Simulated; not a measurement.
# Calculated records

Relaxing random rock-salt alloy of LiF and LiH (64 atoms). The cell holds 64 atoms: 32 Li, 28 H and 4 F. Cell: a = 8.099 Å, b = 8.066 Å, c = 8.099 Å, α = 90.0°, β = 89.9°, γ = 90.0°. It derives from LiF (rock-salt) and LiH, repeated 2×2×2. rock-salt LiF, 2 x 2 x 2 conventional cells, 28 of 32 F sites given to H at random (x = 0.875), lattice by Vegard's rule (a = 4.076 A), displaced by a Gaussian of 0.02 A; then relaxed. The calculation used Kohn-Sham DFT, r2SCAN, PAW (set soft_2), plane waves, with cutoff 500 eV, 1×1×1 k-mesh, fixed occupations in one of its runs. The energy change in the relaxation is -2.551 meV/atom and the r.m.s. displacement is 0.035 Å. The largest displacement is 0.072 Å, the free energy per atom is -160.7434 eV/atom and the density is 1.024 g/cm³. The pressure is 0.004054 GPa. The r.m.s. force component is 0.00047 eV/Å. The spacing of highest filled and lowest empty level is 4.166 eV. The wall time of the 4 DFT runs is 98 s. It took 4 runs, 98 s in all on 4 threads of Arm Neoverse V2, shared host (the runs of this entry). Relaxation lowers the energy by 2.55 meV/atom and moves atoms by 0.035 Å r.m.s.; the r.m.s. force component goes from 0.072 to 4.7e-4 eV/Å, the pressure goes from -0.90 to 0.0041 GPa, and the gap from 4.13 to 4.17 eV. Displacements are taken in the final cell, so they leave out its strain. The r.m.s. move is of the size of the random displacements put into the start (0.035 Å r.m.s. in three dimensions). The cell shrank by 2.3 % in volume. One k-point samples the zone, so gaps and level spacings can miss the band edges. The host structure and its lattice constant were typed by rule, without a check against the phase diagram.

[Hosts, paths, dates, database ids (printed as entryN), source tags and the programs' standing remarks are cut or masked in the printed files.]
